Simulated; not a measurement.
**The stack of 1T-PbSeTe under 1T-ZrS2, shifted by a third of the diagonal under a gate**

Aim: charge, voltage and capacitance of the stack of 1T-PbSeTe under 1T-ZrS2, shifted by a third of the diagonal in a field-effect set-up.

Calculated with an electronic-structure code; plane-wave DFT, PBE-D3(BJ), built-in PAW.

### 1. The starting structure

The cell holds 6 atoms: 1 Te, 1 Pb, 1 Se, 2 S and 1 Zr. Cell: a = 3.715 Å, b = 3.715 Å, c = 49.354 Å, α = 90.0°, β = 90.0°, γ = 120.0°. Regions: layer 1: 1T-PbSeTe, 3 atoms (1 Te, 1 Pb and 1 Se); layer 2: 1T-ZrS2, 3 atoms (2 S and 1 Zr). Vacuum lies along c.

As a file:

```cif
data_structure
_symmetry_space_group_name_H-M 'P 1'
_symmetry_Int_Tables_number 1
_cell_length_a 3.7150
_cell_length_b 3.7150
_cell_length_c 49.3541
_cell_angle_alpha 90.000
_cell_angle_beta 90.000
_cell_angle_gamma 120.000
_cell_volume 589.88
loop_
_atom_site_label
_atom_site_type_symbol
_atom_site_fract_x
_atom_site_fract_y
_atom_site_fract_z
_atom_site_occupancy
Te1 Te 0.66667 0.33333 0.40726 1
Pb2 Pb 0.00000 0.00000 0.44042 1
Se3 Se 0.33333 0.66667 0.46710 1
S4 S 0.00000 0.00000 0.52890 1
Zr5 Zr 0.33333 0.66667 0.56082 1
S6 S 0.66667 0.33333 0.59274 1
```

### 2. Relaxation

The starting cell is a guess, so the in-plane lattice and the atoms are relaxed first, with the slab cut off from its images along the normal.

Input file input.yaml:

```yaml
crystal:
  lattice:
    - [3.714971, 0.0, 0.0]
    - [-1.8574855, 3.2172592603, 0.0]
    - [0.0, 0.0, 49.3541372321]
  atoms:
    - { symbol: Te, position: [0.6666666667, 0.3333333333, 0.4072606903] }
    - { symbol: Pb, position: [0.0, 0.0, 0.440420916] }
    - { symbol: Se, position: [0.3333333333, 0.6666666667, 0.4671003161] }
    - { symbol: S, position: [0.0, 0.0, 0.5288985801] }
    - { symbol: Zr, position: [0.3333333333, 0.6666666667, 0.5608189449] }
    - { symbol: S, position: [0.6666666667, 0.3333333333, 0.5927393097] }
  periodic: [true, true, false]
kpoints:
  mp_grid: { grid: [12, 12, 1] }
hamiltonian:
  xc: pbe
  dispersion: d3bj
scf:
  occupations: { method: fermi_dirac, width: 0.05 }
  convergence: { dr2_threshold: 1.0e-09 }
relax:
  f_tol: 0.004
  max_steps: 90
  cell: {}
output:
  write_potential: true
  write_density: true
  volumetric_format: npy
```

Launch:

```bash
$ dft run input.yaml --threads 8 --pin off --max-ram 12288MiB --backend cpu --events-out ev --progress --plain --runs-dir out
```

Numbers of over 12 decimals in the logs are rounded to 6 here.

Output:

```text
Warning: relax.cell: scf.convergence.dr2_threshold = 1e-9 eV is looser than the 1.63540778555e-10 eV advised for a relaxation that steers and ends on the stress (1e-10 eV for each atom of the cell: 6, times the square of relax.cell.stress_2d_tol = 0.05 N/m over 19.2 Å (the atoms' height at the walk's start and 5 Å past either face), 2.610e-2 GPa, over a crystal's default 0.05). What an SCF threshold leaves in a stress goes as its square root, and in the free energy as the threshold itself, and one threshold admits the most on a small cell: [figures from the program's tests cut] Set scf.convergence.dr2_threshold to 1.63540778555e-10 eV or tighter. [rest of the remark cut]
Engine: dft, aarch64-unknown-linux-gnu
Pseudopotentials: kind: paw
Pseudopotential: Te, paw, valence charge 16, recommended cutoff 420 eV (normal), Te.paw
Pseudopotential: Pb, paw, valence charge 14, recommended cutoff 420 eV (normal), Pb.paw
Pseudopotential: Se, paw, valence charge 16, recommended cutoff 420 eV (normal), Se.paw
Pseudopotential: S, paw, valence charge 6, recommended cutoff 420 eV (normal), S.paw
Pseudopotential: Zr, paw, valence charge 12, recommended cutoff 420 eV (normal), Zr.paw
Functional definition: PBE
  parameter kappa = 0.804
  parameter beta = 0.066725
  exchange = pbe_x(kappa = kappa, mu = beta*pi^2/3)
  correlation = pbe_c(beta = beta)
Crystal: 6 atoms, lattice volume = 589.882 Å³
Basis set: ecut = 420 eV, 11625 PW (Γ), exchange–correlation on 50×50×720 points (8 copies of the dense FFT grid, shifted against one another)
Bands: 42, of which v1, the nominal top of the filled ones, is band 35 counted from 1 (34 counted from 0)
Symmetry: 6 space group operations
Space group: P3m1 (ITA 156), of the structure as read, at distance tolerance 8.4e-5 Å
k-points: 19 of 144 (time reversal used)
Non-local potential: Te, projectors of the file, l = 0: 2, l = 1: 2, l = 2: 2, l = 3: 2
Non-local potential: Pb, projectors of the file, l = 0: 2, l = 1: 2, l = 2: 2, l = 3: 2
Non-local potential: Se, projectors of the file, l = 0: 2, l = 1: 2, l = 2: 3, l = 3: 1
Non-local potential: S, projectors of the file, l = 0: 2, l = 1: 2, l = 2: 2
Non-local potential: Zr, projectors of the file, l = 0: 3, l = 1: 2, l = 2: 2, l = 3: 2
PAW form: soft (Blöchl's): semilocal exchange-correlation on the pseudo side does not see the compensation charge
PAW one-centre angular grid: Te, 590 points (default); XC on 64 Gauss nodes
PAW one-centre angular grid: Pb, 590 points (default); XC on 64 Gauss nodes
PAW one-centre angular grid: Se, 590 points (default); XC on 64 Gauss nodes
PAW one-centre angular grid: S, 110 points (default); XC on 64 Gauss nodes
PAW one-centre angular grid: Zr, 590 points (default); XC on 64 Gauss nodes
Initial density: superposition of atomic densities (neutral atoms: chi_scale 0, normalization atom), corrected by the library's trained network
Initial wavefunctions: pseudopotential atomic-orbital guess
Functional: x = pbe(κ = 0.804, μ = 0.219515), c = pbe(β = 0.066725)
SCF iter   1: F=—  HF=-30346.962089 eV  |F-HF|=—  |Δ(HF+E_count)|=         —  Δρ=1.05e-3  dr2=1.55e-1  ethr=1.77e-3  ⟨swp⟩=21.2  Hψ=6111  notcnv=0  defer=3
preconditioner: auto → LDOS  [metal: Δε(μ)=0.121 eV  Ē_g=11.167 eV  σ=0.050 eV  W_gap=0.47  n_scr=30 (ndim 8)  ℏωp=9.9 eV  f_vac=0.737  D(μ)=0.98/eV (n_scr^D=8)  β→1.0]
SCF iter   2: F=—  HF=-30347.337877 eV  |F-HF|=—  |Δ(HF+E_count)|=   3.76e-1  Δρ=8.70e-3  dr2=2.27e1  ethr=2.22e-4  ⟨swp⟩=5.7  Hψ=2138  notcnv=0  defer=19  recentre
SCF iter   3: F=—  HF=-30346.964225 eV  |F-HF|=—  |Δ(HF+E_count)|=   3.74e-1  Δρ=8.36e-4  dr2=1.24e-1  ethr=2.22e-4  ⟨swp⟩=5.1  Hψ=1500  notcnv=0  defer=12
SCF iter   4: F=—  HF=-30346.960621 eV  |F-HF|=—  |Δ(HF+E_count)|=   3.60e-3  Δρ=7.05e-4  dr2=9.44e-2  ethr=1.78e-4  ⟨swp⟩=1.7  Hψ=1041  notcnv=0  defer=12
SCF iter   5: F=—  HF=-30346.955466 eV  |F-HF|=—  |Δ(HF+E_count)|=   5.15e-3  Δρ=4.74e-4  dr2=3.51e-2  ethr=1.35e-4  ⟨swp⟩=2.5  Hψ=1051  notcnv=0  defer=12
SCF iter   6: F=—  HF=-30346.953884 eV  |F-HF|=—  |Δ(HF+E_count)|=   1.58e-3  Δρ=3.90e-4  dr2=1.18e-2  ethr=5.02e-5  ⟨swp⟩=2.2  Hψ=998  notcnv=0  defer=12
SCF iter   7: F=—  HF=-30346.953342 eV  |F-HF|=—  |Δ(HF+E_count)|=   5.41e-4  Δρ=2.27e-4  dr2=7.03e-3  ethr=1.69e-5  ⟨swp⟩=1.8  Hψ=953  notcnv=0  defer=12
SCF iter   8: F=—  HF=-30346.953118 eV  |F-HF|=—  |Δ(HF+E_count)|=   2.24e-4  Δρ=1.10e-4  dr2=2.79e-3  ethr=1.00e-5  ⟨swp⟩=1.4  Hψ=832  notcnv=0  defer=13
SCF iter   9: F=—  HF=-30346.953017 eV  |F-HF|=—  |Δ(HF+E_count)|=   1.01e-4  Δρ=7.39e-5  dr2=2.12e-4  ethr=3.98e-6  ⟨swp⟩=1.7  Hψ=901  notcnv=0  defer=14
SCF iter  10: F=—  HF=-30346.953016 eV  |F-HF|=—  |Δ(HF+E_count)|=   1.16e-6  Δρ=5.32e-5  dr2=5.00e-5  ethr=3.03e-7  ⟨swp⟩=2.5  Hψ=1348  notcnv=0  defer=16
SCF iter  11: F=—  HF=-30346.952944 eV  |F-HF|=—  |Δ(HF+E_count)|=   7.17e-5  Δρ=2.97e-5  dr2=1.60e-5  ethr=7.14e-8  ⟨swp⟩=2.9  Hψ=1520  notcnv=0  defer=15
SCF iter  12: F=—  HF=-30346.952947 eV  |F-HF|=—  |Δ(HF+E_count)|=   3.55e-6  Δρ=7.22e-6  dr2=5.61e-7  ethr=2.28e-8  ⟨swp⟩=2.9  Hψ=1393  notcnv=0  defer=15
SCF iter  13: F=—  HF=-30346.952989 eV  |F-HF|=—  |Δ(HF+E_count)|=   4.17e-5  Δρ=4.54e-6  dr2=4.93e-7  ethr=8.01e-10  ⟨swp⟩=3.3  Hψ=1782  notcnv=0  defer=15
SCF iter  14: F=—  HF=-30346.952989 eV  |F-HF|=—  |Δ(HF+E_count)|=   2.94e-8  Δρ=2.79e-6  dr2=3.38e-7  ethr=7.04e-10  ⟨swp⟩=2.3  Hψ=1048  notcnv=0  defer=15
SCF iter  15: F=—  HF=-30346.952989 eV  |F-HF|=—  |Δ(HF+E_count)|=   2.11e-8  Δρ=1.12e-6  dr2=3.83e-8  ethr=4.82e-10  ⟨swp⟩=2.2  Hψ=1110  notcnv=0  defer=15
SCF iter  16: F=—  HF=-30346.952989 eV  |F-HF|=—  |Δ(HF+E_count)|=   4.23e-9  Δρ=2.45e-7  dr2=2.20e-9  ethr=5.47e-11  ⟨swp⟩=2.7  Hψ=1488  notcnv=0  defer=15
SCF iter  17: F=-30346.952989 eV  HF=-30346.952989 eV  |F-HF|=7.06e-10  |Δ(HF+E_count)|=   2.05e-9  Δρ=1.06e-7  dr2=1.14e-10  ethr=1.43e-12  ⟨swp⟩=12.6  Hψ=6424  notcnv=0
SCF 1 converged in 17 iterations: F = -30346.952989 eV  dr2 = 1.14e-10
  greatest PAW one-centre occupation: 1.000 electrons in one spin orbital (limit 2), on the Se atom at site 2 (counted from 0), in its partial waves of l = 2
relax step   1: F+E_penalty+E_count = -30346.95298902 eV  Δ(F+E_penalty+E_count) = +0.000e0 eV  max|allowed force component| = 5.499e0 eV/Å  Δτ_max = 0.0000 Å  P = +15.173 N/m  Ω = 589.882 Å³  fix = [c, alpha, beta]  reactions: c +0.000 N/m  (17 SCF iters, accepted)
Crystal: 6 atoms, lattice volume = 596.101 Å³
Basis set: ecut = 420 eV, 11697 PW (Γ), exchange–correlation on 50×50×720 points (8 copies of the dense FFT grid, shifted against one another)
[...]
[... from here on, the SCF cycles and remarks between the steps are left out ...]
relax step   4: F+E_penalty+E_count = -30349.61304373 eV  Δ(F+E_penalty+E_count) = -2.089e-1 eV  max|allowed force component| = 4.340e-1 eV/Å  Δτ_max = 0.2000 Å  P = -0.520 N/m  Ω = 610.369 Å³  energy of the carried Pulay correction = -6.108e-4 eV  fix = [c, alpha, beta]  reactions: c -0.000 N/m  (12 SCF iters, accepted)
relax step   5: F+E_penalty+E_count = -30349.65490749 eV  Δ(F+E_penalty+E_count) = -4.186e-2 eV  max|allowed force component| = 1.818e-1 eV/Å  Δτ_max = 0.2000 Å  P = -1.607 N/m  Ω = 607.186 Å³  energy of the carried Pulay correction = -5.173e-4 eV  fix = [c, alpha, beta]  reactions: c -0.000 N/m  (12 SCF iters, accepted)
relax step   6: F+E_penalty+E_count = -30349.67132361 eV  Δ(F+E_penalty+E_count) = -1.642e-2 eV  max|allowed force component| = 4.389e-2 eV/Å  Δτ_max = 0.0946 Å  P = -0.656 N/m  Ω = 596.627 Å³  energy of the carried Pulay correction = -2.034e-4 eV  fix = [c, alpha, beta]  reactions: c -0.000 N/m  (12 SCF iters, accepted)
relax step   7: F+E_penalty+E_count = -30349.66907724 eV  Δ(F+E_penalty+E_count) = +2.246e-3 eV  max|allowed force component| = 1.153e-1 eV/Å  Δτ_max = 0.0798 Å  P = +0.292 N/m  Ω = 590.231 Å³  energy of the carried Pulay correction = -1.059e-5 eV  fix = [c, alpha, beta]  (11 SCF iters, rejected (line search))
relax step   8: F+E_penalty+E_count = -30349.67324488 eV  Δ(F+E_penalty+E_count) = -1.921e-3 eV  max|allowed force component| = 4.727e-2 eV/Å  Δτ_max = 0.0399 Å  P = +0.027 N/m  Ω = 593.566 Å³  energy of the carried Pulay correction = -1.114e-4 eV  fix = [c, alpha, beta]  reactions: c +0.000 N/m  (11 SCF iters, accepted)
relax step   9: F+E_penalty+E_count = -30349.67347980 eV  Δ(F+E_penalty+E_count) = -2.349e-4 eV  max|allowed force component| = 5.504e-3 eV/Å  Δτ_max = 0.0122 Å  P = +0.005 N/m  Ω = 593.158 Å³  energy of the carried Pulay correction = -9.908e-5 eV  fix = [c, alpha, beta]  reactions: c +0.000 N/m  (10 SCF iters, accepted)
relax step  10: F+E_penalty+E_count = -30349.67348700 eV  Δ(F+E_penalty+E_count) = -7.200e-6 eV  max|allowed force component| = 3.359e-3 eV/Å  Δτ_max = 0.0017 Å  P = -0.007 N/m  Ω = 593.052 Å³  energy of the carried Pulay correction = -9.590e-5 eV  fix = [c, alpha, beta]  reactions: c -0.000 N/m  (8 SCF iters, accepted)
Initial wavefunctions: pseudopotential atomic-orbital guess (no wavefunctions were taken with the density)
iter 1 solved again at ethr=3.75e-7 eV; its pass at ethr=3.10e-3 eV (dr2=2.62e-4 eV) is discarded
SCF iter   1: F=—  HF=-30349.671279 eV  |F-HF|=—  |Δ(HF+E_count)|=         —  Δρ=5.53e-5  dr2=3.86e-7  ethr=3.75e-7  ⟨swp⟩=5.6  Hψ=8156  notcnv=0
preconditioner: auto → LDOS  [metal: Δε(μ)=0.084 eV  Ē_g=10.282 eV  σ=0.050 eV  W_gap=0.40  n_scr=30 (ndim 8)  ℏωp=9.9 eV  f_vac=0.720  D(μ)=2.91/eV (n_scr^D=14)  β→1.0]
SCF iter   2: F=—  HF=-30349.673587 eV  |F-HF|=—  |Δ(HF+E_count)|=   2.31e-3  Δρ=1.16e-6  dr2=2.04e-8  ethr=5.51e-10  ⟨swp⟩=4.9  Hψ=2468  notcnv=0
SCF iter   3: F=—  HF=-30349.673587 eV  |F-HF|=—  |Δ(HF+E_count)|=   8.67e-8  Δρ=2.00e-6  dr2=1.30e-7  ethr=2.92e-11  ⟨swp⟩=3.5  Hψ=1871  notcnv=0
SCF iter   4: F=—  HF=-30349.673587 eV  |F-HF|=—  |Δ(HF+E_count)|=   7.36e-8  Δρ=5.63e-7  dr2=1.27e-8  ethr=2.92e-11  ⟨swp⟩=3.0  Hψ=1449  notcnv=0
SCF iter   5: F=-30349.673587 eV  HF=-30349.673587 eV  |F-HF|=4.61e-8  |Δ(HF+E_count)|=   3.26e-8  Δρ=1.91e-7  dr2=7.08e-10  ethr=1.43e-12  ⟨swp⟩=15.7  Hψ=7177  notcnv=0
SCF 11 converged in 5 iterations: F = -30349.673587 eV  dr2 = 7.08e-10
relax step  11: F+E_penalty+E_count = -30349.67358702 eV  Δ(F+E_penalty+E_count) = -1.000e-4 eV  max|allowed force component| = 3.369e-3 eV/Å  Δτ_max = 0.0000 Å  P = -0.007 N/m  Ω = 593.052 Å³  fix = [c, alpha, beta]  reactions: c -0.000 N/m  stress off target by 6.75e-3 N/m on what of the cell is left free  SCF on the basis re-selected at this cell (its energy is not comparable with the rows above)  (5 SCF iters)
basis re-selected at this cell: Δ(F+E_penalty+E_count) = -1.000e-4 eV, ΔP = +0.000 N/m vs the last step (what re-selecting the basis moved, of the pressure what is left beyond the Pulay correction that the steps carried, after the strain that the cell walked since its last selection, with what the two solves' SCF thresholds leave and, on support functions, any second-order correction that the steps lacked; it is no m [...]
WARN: The input density's exchange-correlation potential varies sharply where the density is thin. Do not read a vacuum level from v_tot or v_xc, or from such a field of the output density. On a cell that repeats whose density bears no net charge and no dipole along the vacuum's axis use v_es (v_loc + v_h of the components); under efield.dipole_correction with no amplitude use v_es + v_field, which holds any external [...]
SCF converged after 5 iterations
Free energy (F): -30349.673587 eV
Harris-Foulkes:  -30349.673587 eV  (|F-HF|=4.61e-8)
Internal energy: -30349.650098 eV  (E = F + TS)
E sigma→0 (E₀):  -30349.661843 eV
Entropy (-TS):   -0.023489 eV (-3.915 meV/atom)
Fermi energy:    -5.395715 eV
--- Per-component energies (eV) ---
  E_band       = -1810.931745
  E_kinetic    = 1133.691576
  E_local      = -316770.176674  (includes V_loc(G=0)·N_el)
  E_nonlocal   = -420.904333
  E_hartree    = 157766.515209
  E_xc         = -804.870113
  E_vxc        = -700.030979  (∫ρ·V_xc dr)
  E_paw        = -21134.018637  (= ΣΔE_a)
  E_vpaw       = -586.541185  (= ΣTr[D̂ρ^β])
  E_aug_tail   = -0.000707  (compensation charges beyond the density's cutoff)
  E_ewald      = 149882.020126
  E_disp       = -1.906545  (pairwise vdW)
  E_smearing   = -0.023489  (= −TS)
  E_closure    = 0.000000  (closes the sum)
  Σ components = -30349.673587   (vs F -30349.673587, Δ=0.00e0)
--- Forces (eV/Å), atoms counted from 1 ---
  atom   1  Te     0.00000000    -0.00000000    -0.00015034
  atom   2  Pb     0.00000000     0.00000000     0.00062858
  atom   3  Se     0.00000000    -0.00000000    -0.00061521
  atom   4  S      0.00000000     0.00000000     0.00323299
  atom   5  Zr     0.00000000     0.00000000     0.00026949
  atom   6  S      0.00000000    -0.00000000    -0.00336995
  max |Σ_I F_I| component: 4.44e-6 eV/Å
--- 2D stress c σ (N/m, compression-positive) ---
       -0.006750       0.000000       0.000000
        0.000000      -0.006750      -0.000000
        0.000000      -0.000000      -0.000000
  P = ½ c Tr σ = -0.0068 N/m
--- Band table (eV; the first three rows and the last of 19) ---
  k-point 0: bands = [... 31 lower, -5.4719, -5.4719, -4.8952, -4.5525, -4.5525, -3.9610, -3.9610, -3.4925, ... 3 higher]
  k-point 1: bands = [... 31 lower, -5.9039, -5.5783, -4.9414, -4.4829, -4.3554, -4.3204, -4.0848, -3.3894, ... 3 higher]
  k-point 2: bands = [... 31 lower, -6.2928, -5.8554, -5.8522, -4.6934, -4.4240, -4.3839, -3.8555, -3.1723, ... 3 higher]
  k-point 18: bands = [... 31 lower, -7.9020, -7.8358, -7.1730, -6.5228, -6.0624, -3.9515, -3.1029, -3.0711, ... 3 higher]
  the weakly bound empty levels are not read free of the cell's end (no_gap_told)
--- Relaxed structure (10 steps of the walk, 9 accepted, 1 SCFs on fresh bases) ---
  F+E_penalty+E_count = -30349.67358702 eV   max|allowed force component| = 3.369e-3 eV/Å   (the final SCF, on the basis selected at the relaxed cell)
  cell:  # Å, volume = 593.0519 Å³
    - [3.724940, 0, 0]
    - [-1.862470, 3.225892, 0]
    - [0, 0, 49.3541372321]
  atoms:
    - { symbol: Te, position: [0.666667, 0.333333, 0.390335] }
    - { symbol: Pb, position: [0, 0, 0.440912] }
    - { symbol: Se, position: [0.333333, 0.666667, 0.476183] }
    - { symbol: S, position: [0, 0, 0.534483] }
    - { symbol: Zr, position: [0.333333, 0.666667, 0.563257] }
    - { symbol: S, position: [0.666667, 0.333333, 0.592069] }
```

Run time: 83 s. Hardware: 8 threads of Arm Neoverse V2, shared host; peak memory 1.7 GiB; 11 min of CPU time.

Step by step:

```
step  energy less that of the first step (eV)  largest force component (eV/Å)  volume (Å³)
   1                                   0.0000                          5.4988       589.88
   2                                  -1.6982                          2.7639       596.10
   3                                  -2.4511                          1.1124       605.68
   4                                  -2.6601                          0.4340       610.37
   5                                  -2.7019                          0.1818       607.19
   6                                  -2.7183                          0.0439       596.63
   7                                  -2.7161                          0.1153       590.23
   8                                  -2.7203                          0.0473       593.57
   9                                  -2.7205                          0.0055       593.16
  10                                  -2.7205                          0.0034       593.05
 11*                                  -2.7206                          0.0034       593.05
```

Relaxation steps marked * repeat the geometry before them on a plane-wave basis chosen anew for their cell, so energy and pressure can jump there. Relaxation step 7 was tried and not accepted.

Forces are held to the 6 operations that the run works with; a distortion that breaks them can't arise in this run.

```
cell as run  before  after  change
      a (Å)   3.715  3.725  +0.3 %
      b (Å)   3.715  3.725  +0.3 %
```

The atoms that moved most (Å, along periodic axes as changes of fractional coordinates times the final cell, across vacuum about the mean position):

```
atom     dx     dy      dz  length
 Te1  0.000  0.000  -0.835   0.835
 Se3  0.000  0.000   0.448   0.448
  S4  0.000  0.000   0.276   0.276
 Zr5  0.000  0.000   0.120   0.120
  S6  0.000  0.000  -0.033   0.033
 Pb2  0.000  0.000   0.024   0.024
```

Final coordinates:

```xyz
6
Lattice="3.7249 0.0000 0.0000 -1.8625 3.2259 0.0000 0.0000 0.0000 49.3541" Properties=species:S:1:pos:R:3
Te    1.8625    1.0753   19.2646
Pb    0.0000    0.0000   21.7608
Se    0.0000    2.1506   23.5016
S     0.0000    0.0000   26.3789
Zr    0.0000    2.1506   27.7991
S     1.8625    1.0753   29.2211
```

Numbers from this step:

- energy at zero smearing: -30349.6618 eV

The lattice constant a goes from 3.715 to 3.725 Å.

(Part 1 of 3 ends here.)

[Logs are printed without paths, hosts, clocks, repeated set-up lines and the standing remarks that a program may print on its own settings, such as how far it seeks lower states.]

[Hosts, paths, dates, database ids (printed as entryN), source tags and the programs' standing remarks are cut or masked in the printed files.]

[Maps of the electrostatic potential energy from the program leave out the sawtooth potential of an applied field or a dipole correction, so their vacuum need not be flat; planar profiles and work functions include it.]
